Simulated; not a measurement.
# Simulated STM of Cu(110)-(2x1)-S added row, part 2 of 3

What would an STM show on Cu(110)-(2x1)-S added row at several biases?

Plane-wave DFT, LDA, built-in PAW (the session's first sound run).

So far, work function, upper face (eV): step 2 (relaxing the slab) 5.76.

## (3) Images and spectra

This step: plane-wave DFT, LDA, built-in PAW; Tersoff-Hamann images.

In the Tersoff-Hamann model the current follows the density of the states between the Fermi level and the bias, at the tip's place. That density is a faint tail, so the mesh is dense, empty bands are added and converged tightly, and narrow windows give the spectrum.

Input file input.yaml:

```yaml
crystal:
  lattice:
    - [3.61, 0.0, 0.0]
    - [0.0, 5.1053109602, 0.0]
    - [0.0, 0.0, 23.0053109602]
  atoms:
    - { symbol: Cu, position: [0.0, 0.0, 0.3694799003] }
    - { symbol: Cu, position: [0.0, 0.5, 0.3694799003] }
    - { symbol: Cu, position: [0.5, 0.25, 0.4249595998] }
    - { symbol: Cu, position: [0.5, 0.75, 0.4249595998] }
    - { symbol: Cu, position: [0.0, 0.0, 0.4723299804] }
    - { symbol: Cu, position: [0.0, 0.5, 0.4784601454] }
    - { symbol: Cu, position: [0.5, 0.2539399508, 0.5301301427] }
    - { symbol: Cu, position: [0.5, 0.7460600492, 0.5301301427] }
    - { symbol: Cu, position: [0.0, 0.0, 0.5739909255] }
    - { symbol: S, position: [0.5, 0.0, 0.6176824825] }
kpoints:
  mp_grid: { grid: [16, 12, 1] }
hamiltonian:
  xc: lda
scf:
  occupations: { method: fermi_dirac, width: 0.05 }
  convergence: { dr2_threshold: 1.0e-09 }
  n_extra_bands: 22
efield:
  axis: 3
  dipole_correction: true
  ramp_position: 0.97
  ramp_width: 0.06
output:
  band_densities:
    - { e_range: [-0.2, 0] }
    - { e_range: [-0.7, 0] }
    - { e_range: [-1.5, 0] }
    - { e_range: [0, 0.2] }
    - { e_range: [0, 0.7] }
    - { e_range: [0, 1.5] }
    - { e_range: [-2.0, -1.8] }
    - { e_range: [-1.8, -1.6] }
    - { e_range: [-1.6, -1.4] }
    - { e_range: [-1.4, -1.2] }
    - { e_range: [-1.2, -1.0] }
    - { e_range: [-1.0, -0.8] }
    - { e_range: [-0.8, -0.6] }
    - { e_range: [-0.6, -0.4] }
    - { e_range: [-0.4, -0.2] }
    - { e_range: [0.2, 0.4] }
    - { e_range: [0.4, 0.6] }
    - { e_range: [0.6, 0.8] }
    - { e_range: [0.8, 1.0] }
    - { e_range: [1.0, 1.2] }
    - { e_range: [1.2, 1.4] }
    - { e_range: [1.4, 1.6] }
    - { e_range: [1.6, 1.8] }
    - { e_range: [1.8, 2.0] }
  band_residual_tolerance: 0.0001
  dos: { projected: true, e_range: [-5, 4] }
  write_potential: true
  write_density: true
  volumetric_format: npy
```

Command:

```console
> dft run input.yaml --threads 4 --pin off --max-ram 6144MiB --backend cpu --events-out ev --progress --plain --runs-dir out
```

Numbers of over 12 decimals in the logs are rounded to 6 here.

Log:

```text
[...]
Crystal: 10 atoms, lattice volume = 423.992 Å³
Basis set: ecut = 420 eV, 8257 PW (Γ)
Bands: 111, of which v1, the nominal top of the filled ones, is band 89 counted from 1 (88 counted from 0)
Symmetry: 4 space group operations
[...]
k-points: 63 of 192
[...]
SCF iter   1: F=—  HF=-59867.440373 eV  |F-HF|=—  |Δ(HF+E_count)|=         —  Δρ=1.08e-2  dr2=4.26e-1  ethr=1.77e-3  p=-0.128 e·Å  D=-5.45e-2 V/Å  ΔV_dip=1.25 eV  dr2_dipole=4.47e-2  V_vac-E_F(+/−)=5.70/4.45 eV  ⟨swp⟩=8.7  Hψ=34132  notcnv=0  defer=552
[...]
SCF iter  15: F=-59867.363531 eV  HF=-59867.363531 eV  |F-HF|=2.90e-9  |Δ(HF+E_count)|=   1.75e-8  Δρ=3.23e-7  dr2=4.83e-10  ethr=1.00e-12  p=-0.111 e·Å  D=-4.74e-2 V/Å  ΔV_dip=1.09 eV  dr2_dipole=2.86e-11  V_vac-E_F(+/−)=5.80/4.71 eV  ⟨swp⟩=19.3  Hψ=39517  notcnv=0
SCF 1 converged in 15 iterations: F = -59867.363531 eV  dr2 = 4.83e-10
[...]
SCF converged after 15 iterations
Free energy (F): -59867.363531 eV
[...]
Internal energy: -59867.332408 eV  (E = F + TS)
E sigma→0 (E₀):  -59867.347970 eV
Entropy (-TS):   -0.031123 eV (-3.112 meV/atom)
Fermi energy:    0.656644 eV
Dipole field:    D = -0.047394 V/Å  (p = -0.111050 e·Å, saw-weighted, corrected)
Work function:   Φ+ = 5.8012 eV   Φ− = 4.7108 eV
[...]
--- Band table (eV; the first three rows and the last of 63) ---
  k-point 0: bands = [... 85 lower, -0.2372, 0.5313, 0.6393, 0.6691, 1.3736, 2.0967, 2.2108, 3.7744, ... 18 higher]
  k-point 1: bands = [... 85 lower, -0.2579, 0.1174, 0.5609, 1.0677, 1.3980, 1.9019, 2.6842, 3.8427, ... 18 higher]
  k-point 2: bands = [... 85 lower, -0.4227, -0.1755, 0.6325, 0.7321, 1.6552, 2.4407, 3.0650, 4.0446, ... 18 higher]
  k-point 62: bands = [... 85 lower, -0.3471, -0.3159, 0.1017, 0.2337, 1.0783, 1.1369, 1.8008, 2.4453, ... 18 higher]
--- Band densities, each state counted as filled ---
  window                                       electrons  max residual (eV)  cut levels
  e_range: [-0.2, 0]                            0.791667             3.2e-6           0
  e_range: [-0.7, 0]                            2.927083             3.2e-6           0
  e_range: [-1.5, 0]                           10.197917             3.2e-6           0
  e_range: [0, 0.2]                             0.812500             9.4e-6           0
  e_range: [0, 0.7]                             2.020833             2.0e-5           0
  e_range: [0, 1.5]                             4.375000             2.0e-5           0
  e_range: [-2, -1.8]                           6.666667             2.6e-6           0
  e_range: [-1.8, -1.6]                         7.885417             2.8e-6           0
  e_range: [-1.6, -1.4]                         6.645833             2.7e-6           0
  e_range: [-1.4, -1.2]                         1.333333             2.6e-6           0
  e_range: [-1.2, -1]                           1.187500             2.2e-6           0
  e_range: [-1, -0.8]                           1.406250             2.6e-6           0
  e_range: [-0.8, -0.6]                         1.010417             2.7e-6           0
  e_range: [-0.6, -0.4]                         0.875000             2.7e-6           0
  e_range: [-0.4, -0.2]                         0.875000             2.7e-6           0
  e_range: [0.2, 0.4]                           0.447917             9.8e-6           0
  e_range: [0.4, 0.6]                           0.541667             1.8e-5           0
  e_range: [0.6, 0.8]                           0.520833             2.0e-5           0
  e_range: [0.8, 1]                             0.500000             1.8e-5           0
  e_range: [1, 1.2]                             0.614583             1.6e-5           0
  e_range: [1.2, 1.4]                           0.708333             1.0e-5           0
  e_range: [1.4, 1.6]                           0.562500             7.5e-6           0
  e_range: [1.6, 1.8]                           0.593750             6.1e-6           0
  e_range: [1.8, 2]                             0.552083             4.8e-6           0
```

Wall time 2.5 min (4 threads of Arm Neoverse V2, shared host); peak memory 3.2 GiB.

This step gave:

| Quantity | Value |
| --- | --- |
| energy at zero smearing | -59867.3480 eV |
| work function, upper face | 5.801 eV |
| work function, lower face | 4.711 eV |
| dipole along the normal | -0.1110 e·Å |
| decay constant at -0.2 V | 1.359 Å⁻¹ |
| decay constant at -0.7 V | 1.399 Å⁻¹ |
| decay constant at -1.5 V | 1.429 Å⁻¹ |
| decay constant at +0.2 V | 1.365 Å⁻¹ |
| decay constant at +0.7 V | 1.344 Å⁻¹ |
| decay constant at +1.5 V | 1.190 Å⁻¹ |
| step between the vacuum levels | 1.090 eV |

Tip height over the top atom over a1 and a2. Constant current at the density 4.814e-06 e/Å^3, sample bias +0.2 V.

Values in Å, 12 rows by 16 columns, each cell a mean:
```
2.92 2.97 3.05 3.13 3.21 3.27 3.30 3.33 3.33 3.32 3.29 3.25 3.18 3.11 3.02 2.95
2.85 2.90 2.98 3.06 3.14 3.20 3.24 3.26 3.26 3.25 3.23 3.18 3.11 3.04 2.95 2.88
2.70 2.74 2.82 2.91 2.99 3.04 3.08 3.11 3.11 3.10 3.07 3.02 2.96 2.88 2.79 2.72
2.51 2.55 2.64 2.73 2.81 2.87 2.91 2.93 2.94 2.93 2.90 2.85 2.78 2.70 2.60 2.54
2.23 2.27 2.36 2.45 2.53 2.60 2.64 2.67 2.67 2.66 2.63 2.57 2.50 2.42 2.32 2.25
2.07 2.11 2.19 2.29 2.37 2.44 2.49 2.52 2.52 2.51 2.47 2.42 2.34 2.26 2.16 2.09
2.18 2.22 2.30 2.39 2.48 2.54 2.59 2.61 2.62 2.61 2.57 2.52 2.45 2.36 2.27 2.20
2.40 2.45 2.53 2.62 2.70 2.76 2.80 2.83 2.83 2.82 2.79 2.74 2.67 2.59 2.50 2.43
2.65 2.70 2.78 2.87 2.94 3.00 3.04 3.07 3.08 3.06 3.03 2.98 2.92 2.84 2.75 2.68
2.80 2.84 2.93 3.01 3.09 3.15 3.18 3.21 3.21 3.20 3.17 3.13 3.06 2.98 2.89 2.82
2.91 2.95 3.04 3.12 3.19 3.25 3.29 3.31 3.32 3.31 3.28 3.23 3.17 3.09 3.00 2.93
2.94 2.99 3.07 3.16 3.23 3.29 3.32 3.35 3.35 3.34 3.31 3.27 3.20 3.13 3.04 2.97
```
Columns: a1 from 0 to 0.96; rows upwards: a2 from 0 to 0.944.

Tip height over the top atom over a1 and a2. Constant current at the density 7.910e-08 e/Å^3, sample bias +0.2 V.

Ten even steps from '_' (4.16 Å) to '@' (4.73 Å):
```
******####%%%%%%@@@@@@@@@@@@@@@@@@@@%%%%%%####****
********######%%%%%%@@@@@@@@@@@@%%%%%%######******
++++++******######%%%%%%%%%%%%%%%%######******++++
======++++++****####################****++++++====
------======++++++****************++++++======----
::::::::------========++++++++========------::::::
..........::::::--------------------::::::........
__________........::::::::::::::::........________
____________..........::::::::..........__________
__________........::::::::::::::::........________
..........::::::--------------------::::::........
::::::::------========++++++++========------::::::
------======++++++****************++++++======----
======++++++****####################****++++++====
++++++******######%%%%%%%%%%%%%%%%######******++++
********######%%%%%%@@@@@@@@@@@@%%%%%%######******
******####%%%%%%@@@@@@@@@@@@@@@@@@@@%%%%%%####****
****######%%%%%%@@@@@@@@@@@@@@@@@@@@%%%%%%######**
```
Columns: a1 from 0 to 0.96; rows upwards: a2 from 0 to 0.944.

Tip height over the top atom over a1 and a2. Constant current at the density 5.502e-05 e/Å^3, sample bias +1.5 V.

Ten even steps from '0' (1.95 Å) to '9' (3.36 Å):
```
7778889999999999999988877
7777888899999999998888777
6677778888999999888877776
6666677788888888887776666
5555566677777777776665555
3344455566666666665554443
2222334444555555444433222
0011122333344443333221110
0000112223333333322211000
0011122333344443333221110
2222334444555555444433222
3344455566666666665554443
5555566677777777776665555
6666677788888888887776666
6677778888999999888877776
7777888899999999998888777
7778889999999999999988877
7788889999999999999988887
```
Columns: a1 from 0 to 0.96; rows upwards: a2 from 0 to 0.944.

Tip height over the top atom over a1 and a2. Constant current at the density 7.762e-06 e/Å^3, sample bias -0.2 V.

Values in Å, 12 rows by 16 columns, each cell a mean:
```
3.07 3.09 3.13 3.18 3.22 3.26 3.29 3.30 3.31 3.30 3.28 3.25 3.21 3.16 3.11 3.08
2.99 3.01 3.05 3.10 3.15 3.19 3.22 3.23 3.24 3.23 3.21 3.17 3.13 3.08 3.03 3.00
2.80 2.82 2.87 2.92 2.98 3.02 3.05 3.07 3.07 3.06 3.04 3.01 2.96 2.91 2.85 2.81
2.57 2.60 2.66 2.72 2.77 2.82 2.85 2.88 2.88 2.87 2.85 2.81 2.75 2.70 2.63 2.59
2.21 2.24 2.31 2.38 2.45 2.51 2.55 2.57 2.57 2.56 2.54 2.49 2.43 2.36 2.28 2.23
1.98 2.02 2.10 2.18 2.26 2.32 2.36 2.39 2.39 2.38 2.35 2.30 2.23 2.16 2.07 2.00
2.13 2.17 2.24 2.32 2.39 2.45 2.48 2.51 2.51 2.50 2.47 2.43 2.36 2.29 2.21 2.15
2.44 2.46 2.52 2.59 2.65 2.70 2.74 2.76 2.76 2.75 2.73 2.69 2.63 2.57 2.50 2.45
2.75 2.77 2.82 2.88 2.93 2.98 3.01 3.03 3.03 3.02 3.00 2.96 2.91 2.86 2.80 2.76
2.93 2.95 2.99 3.04 3.09 3.13 3.16 3.18 3.18 3.17 3.15 3.12 3.07 3.02 2.97 2.94
3.06 3.08 3.12 3.16 3.21 3.25 3.27 3.29 3.30 3.29 3.27 3.23 3.19 3.15 3.10 3.07
3.10 3.12 3.16 3.20 3.25 3.28 3.31 3.33 3.33 3.32 3.30 3.27 3.23 3.19 3.14 3.11
```
Columns: a1 from 0 to 0.96; rows upwards: a2 from 0 to 0.944.

Density over a1 and a2. Constant height 4.5 Å over the top atom, sample bias +0.7 V.

Values in units of 1e-7 e/Å³, 12 rows by 16 columns, each cell a mean:
```
1.8 1.9 2.0 2.2 2.5 2.7 2.9 3.0 3.0 3.0 2.8 2.6 2.4 2.2 2.0 1.9
1.7 1.7 1.9 2.0 2.2 2.4 2.6 2.7 2.7 2.7 2.5 2.4 2.2 2.0 1.8 1.7
1.4 1.4 1.5 1.7 1.8 2.0 2.1 2.2 2.2 2.1 2.0 1.9 1.8 1.6 1.5 1.4
1.2 1.2 1.3 1.4 1.5 1.6 1.7 1.7 1.8 1.7 1.7 1.6 1.4 1.3 1.3 1.2
1.0 1.0 1.0 1.1 1.2 1.3 1.3 1.4 1.4 1.3 1.3 1.2 1.2 1.1 1.0 1.0
0.9 0.9 1.0 1.0 1.1 1.1 1.2 1.2 1.2 1.2 1.2 1.1 1.1 1.0 1.0 0.9
1.0 1.0 1.0 1.1 1.1 1.2 1.3 1.3 1.3 1.3 1.3 1.2 1.1 1.1 1.0 1.0
1.1 1.1 1.2 1.3 1.3 1.4 1.5 1.6 1.6 1.5 1.5 1.4 1.3 1.2 1.1 1.1
1.3 1.4 1.5 1.6 1.7 1.9 2.0 2.0 2.1 2.0 1.9 1.8 1.7 1.5 1.4 1.4
1.6 1.6 1.7 1.9 2.1 2.3 2.4 2.5 2.5 2.5 2.4 2.2 2.0 1.8 1.7 1.6
1.8 1.9 2.0 2.2 2.4 2.7 2.8 3.0 3.0 2.9 2.8 2.6 2.3 2.1 1.9 1.8
1.9 1.9 2.1 2.3 2.6 2.8 3.0 3.1 3.2 3.1 2.9 2.7 2.5 2.2 2.0 1.9
```
Columns: a1 from 0 to 0.96; rows upwards: a2 from 0 to 0.944.

Table of local density of states 4 A over the top atom by energy, zero at the Fermi level; values in e/(Å³ eV):

```
energy (eV)  mean over the cell  over S (atom 10)  over Cu (atom 9)
      -1.90              8.3e-7            2.0e-6            1.0e-6
      -1.70              6.5e-7            1.7e-6            8.3e-7
      -1.50              4.2e-7            1.2e-6            2.8e-7
      -1.30              5.3e-7            1.2e-6            3.8e-7
      -1.10              9.7e-7            2.3e-6            6.5e-7
      -0.90              2.7e-6            5.6e-6            3.3e-6
      -0.70              1.7e-6            3.8e-6            1.7e-6
      -0.50              7.4e-7            1.5e-6            5.7e-7
      -0.30              2.7e-6            5.9e-6            3.9e-6
      -0.10              2.6e-6            5.4e-6            3.7e-6
       0.10              1.5e-6            3.4e-6            1.6e-6
       0.30              6.8e-7            1.3e-6            6.5e-7
       0.50              8.5e-7            1.5e-6            8.4e-7
       0.70              1.2e-6            2.1e-6            1.4e-6
       0.90              2.0e-6            3.5e-6            2.3e-6
       1.10              7.6e-6            1.5e-5            1.0e-5
       1.30              9.1e-6            1.8e-5            1.2e-5
       1.50              4.5e-6            8.5e-6            5.9e-6
       1.70              2.0e-6            3.7e-6            2.0e-6
       1.90              2.8e-6            6.3e-6            4.1e-6
```

States from 0 to 1.5 eV. Planar mean of the window's density against height over the top atom:

```
height over the top atom (Å)  planar mean of the window's density (e/Å³)
                        1.50                                     0.00205
                        1.75                                     0.00113
                        2.00                                      6.2e-4
                        2.25                                      3.4e-4
                        2.50                                      1.8e-4
                        2.75                                      1.0e-4
                        3.00                                      5.5e-5
                        3.25                                      3.0e-5
                        3.50                                      1.7e-5
                        3.75                                      9.1e-6
                        4.00                                      5.0e-6
                        4.25                                      2.8e-6
                        4.50                                      1.5e-6
                        4.75                                      8.5e-7
                        5.00                                      4.7e-7
                        5.25                                      2.6e-7
                        5.50                                      1.5e-7
                        5.75                                      8.3e-8
                        6.00                                      4.7e-8
                        6.25                                      2.7e-8
                        6.50                                      1.6e-8
                        6.75                                      9.6e-9
                        7.00                                      6.2e-9
```

Projected DOS per atom over height of the atomic layer and energy from the Fermi level. Layers: Cu2 Cu2 Cu2 Cu2 Cu S from below.

Ten even steps from '_' (0.05 states/eV) to '@' (6.40 states/eV), each cell a mean:
```
____________
____________
____________
____________
____________
____________
____________
____________
____________
____________
__________..
________..::
__________..
@@++++--..__
%%==++**::__
**====**++__
++++++++==__
--========__
::==::--==__
..--------..
__::--..::..
__....__::..
```
Columns: height of the atomic layer (Å) from 8.5 to 14.2 (not evenly spaced); rows upwards: energy from the Fermi level (eV) from -4.97 to 3.92.

Band density in the cb plane at fractional x = 0.500, with atoms of Cu and S within 0.2 Å of it.

Ten steps, logarithmic in the rise over the least value, from '0' (0.00 Å⁻³) to '9' (0.13 Å⁻³), each cell a mean:
```
00001222333222211100145556531000000000000000
00001122333332221233134555421000000000000000
00001122234762222686223443210000000000000000
00000112225873234797211221100000000000000000
00000011223553234664311000000000000000000000
00000011111222223322210000000000000000000000
00000001111111122222210000000000000000000000
00000001111111222222210000000000000000000000
00000011122332233443210000000000000000000000
00000112224773234796211111000000000000000000
00000112225873223797212332210000000000000000
00001122333552221465124554321000000000000000
00001122333222211011135555421000000000000000
00001223333222221100145336531000000000000000
```
Columns run along c (16.0 Å, from fractional 0.25 to 0.94 of the cell), rows up along b (5.1 Å). Atoms in or near the plane, at fractional coordinates: Cu at (0.42, 0.25), Cu at (0.42, 0.75), Cu at (0.53, 0.25), Cu at (0.53, 0.75), S at (0.62, 0.00).

Band density in the cb plane at fractional x = 0.500, with atoms of Cu and S within 0.2 Å of it.

Ten steps, logarithmic in the rise over the least value, from '0' (0.00 Å⁻³) to '9' (0.54 Å⁻³), each cell a mean:
```
00000112222222111000145666421000000000000000
00000112223432211243135676421000000000000000
00000111224772223687224554310000000000000000
00000011225873224897312332210000000000000000
00000011113552224674211111000000000000000000
00000011112221122222110000000000000000000000
00000011111111112211110000000000000000000000
00000011111211122212110000000000000000000000
00000011112432223443211110000000000000000000
00000011114773234796312222100000000000000000
00000111225873224797323443210000000000000000
00000111223552222465135665321000000000000000
00000112222222211111145666421000000000000000
00000112222222111000145345431000000000000000
```
Columns run along c (16.0 Å, from fractional 0.25 to 0.94 of the cell), rows up along b (5.1 Å). Atoms in or near the plane, at fractional coordinates: Cu at (0.42, 0.25), Cu at (0.42, 0.75), Cu at (0.53, 0.25), Cu at (0.53, 0.75), S at (0.62, 0.00).

Band density in the cb plane at fractional x = 0.500, with atoms of Cu and S within 0.2 Å of it.

Values in units of 1e-1 Å⁻³, 8 rows by 16 columns, each cell a mean:
```
0.0 0.0 0.1 0.3 0.4 0.1 0.4 0.4 1.9 1.4 0.1 0.0 0.0 0.0 0.0 0.0
0.0 0.0 0.1 1.0 7.3 0.3 7.7 1.5 1.1 0.6 0.0 0.0 0.0 0.0 0.0 0.0
0.0 0.0 0.1 0.6 4.1 0.3 5.1 0.8 0.2 0.1 0.0 0.0 0.0 0.0 0.0 0.0
0.0 0.0 0.1 0.1 0.2 0.2 0.3 0.1 0.0 0.0 0.0 0.0 0.0 0.0 0.0 0.0
0.0 0.0 0.1 0.2 0.4 0.2 0.6 0.2 0.1 0.0 0.0 0.0 0.0 0.0 0.0 0.0
0.0 0.0 0.1 0.9 7.4 0.3 8.6 1.3 0.3 0.2 0.0 0.0 0.0 0.0 0.0 0.0
0.0 0.0 0.1 0.7 4.0 0.2 4.1 1.0 1.6 0.9 0.1 0.0 0.0 0.0 0.0 0.0
0.0 0.0 0.1 0.2 0.2 0.1 0.2 0.4 1.4 1.4 0.1 0.0 0.0 0.0 0.0 0.0
```
Columns run along c (16.0 Å, from fractional 0.25 to 0.94 of the cell), rows up along b (5.1 Å). Atoms in or near the plane, at fractional coordinates: Cu at (0.42, 0.25), Cu at (0.42, 0.75), Cu at (0.53, 0.25), Cu at (0.53, 0.75), S at (0.62, 0.00).

By hand: a state at energy E under a flat barrier decays with κ = 0.512 √(barrier in eV) Å⁻¹. For the window at +0.2 V the mean barrier is 5.80 − (+0.10) = 5.70 eV, so κ = 1.22 Å⁻¹ for states at the zone centre; the fit gives 1.36 Å⁻¹. It is larger, as for states with momentum along the surface, which decay faster.

Over the biases and setpoints the corrugation runs from 0.50 to 1.4 Å.

(Continued in part 3 of 3.)

[Logs are printed without paths, hosts, clocks, repeated set-up lines and the standing remarks that a program may print on its own settings, such as how far it seeks lower states.]

[Hosts, paths, dates, database ids (printed as entryN), source tags and the programs' standing remarks are cut or masked in the printed files.]
